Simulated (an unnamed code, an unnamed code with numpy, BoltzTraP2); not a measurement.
# HfO2 (invented, started as CdI2): Seebeck coefficient, 900 K against p-type doping, fitted and tested on a withheld row

System: HfO2 (invented, started as CdI2), 1 Hf and 2 O in the cell, space group P-3m1. Cell as run: a = 3.219, b = 3.219, c = 5.223 Å, angles 90.0, 90.0, 120.0°, 3 atoms. From the study “HfO2 (invented, started as CdI2): band edges, effective masses and transport”.

Method: DFT PBEsol, scalar-relativistic, plane waves, PAW (unnamed code). Settings shared by all rows: cutoff 420 eV. The order of the valleys is fragile: by their volume potentials in PBEsol the K valley drops below the M valley at a volume change of about +2.1 %. Semilocal functionals usually give gaps that are too small, and light masses that are too light along with them. Spin–orbit coupling is left out, which can shift and split bands of the heavier elements. The structure was built on a prototype and is not known to exist; its stability against other structures was not tested.

Boltzmann transport in rigid bands with a constant relaxation time, without phonon drag. Mean of the diagonal.

The table, with one value held back:

```csv
p-type doping (cm⁻³),"Seebeck coefficient, 900 K (μV/K)"
1.000e17,?
1.000e18,894.8
3.000e18,800.1
1.000e19,696.4
3.000e19,601.7
1.000e20,498.0
3.000e20,403.3
1.000e21,299.4
```

Fit the rows given and predict the Seebeck coefficient, 900 K at p-type doping = 1.000e17 cm⁻³.

**Law.** For a non-degenerate semiconductor the Seebeck coefficient moves by (k/e) ln 10 = 198 μV/K for each decade of carriers, a straight line in log10 n. Only rows with |S| over 200 μV/K (a picked bound, near the onset of degeneracy) and past any maximum of |S| are used. In symbols, S = c0 + c1 log10 n, with Seebeck coefficient, 900 K in μV/K.

**Fit.** Least squares on 7 rows: the means are 19.4901 for log10 n and 599.1 for the value; the sums about the means are Sxx = 7.00091 and Sxy = -1389.28. So c1 = Sxy/Sxx = -198.443 and c0 = 599.1 − c1 × 19.4901 = 4466.78.

```csv
p-type doping (cm⁻³),log10 n,computed,fit,computed − fit
1.000e18,18,894.8,894.81,-0.01
3.000e18,18.477,800.1,800.15,-0.05
1.000e19,19,696.4,696.36,0.04
3.000e19,19.477,601.7,601.71,-0.01
1.000e20,20,498.0,497.92,0.08
3.000e20,20.477,403.3,403.26,0.04
1.000e21,21,299.4,299.48,-0.08
```

The slope is -198 μV/K a decade, 100 % of the non-degenerate 198.

**Prediction.** At p-type doping = 1.000e17 cm⁻³, log10 n = 17, so the law predicts 1093.25 μV/K. The computed value is 1093.2 μV/K, within one unit of its last digit of the prediction. The row lies beyond the fitted rows, so this is an extrapolation. The miss is of the size of the rounding of the printed values.

Wall times in the study that this comes from, which may hold more runs than are used here (unnamed code, PBEsol, HfO2, 3 atoms, cutoff 420 eV), all on 2 threads of Arm Neoverse V1, shared host:

| run | k-mesh | dense mesh | runs | wall time |
| --- | --- | --- | --- | --- |
| SCF | 9×9×4 | – | 1 | 1.3 s |
| cell relaxation | 9×9×4 | – | 1 | 10 s |
| cell relaxation | 9×9×6 | – | 2 | 8 to 26 s each |
| SCF, dense-mesh levels and bands, from a saved state | 9×9×6 | 18×18×10 | 1 | 8.3 s |
| SCF and states at listed k-points, from a saved state | 9×9×6 | – | 3 | 2.1 to 4.7 s each |

[Launcher and loader lines and one remark on files are left out of these logs.]

[Logs are printed without paths, hosts, clocks, repeated set-up lines and the standing remarks that a program may print on its own settings, such as how far it seeks lower states.]

[Hosts, paths, dates, database ids (printed as entryN), source tags and the programs' standing remarks are cut or masked in the printed files.]
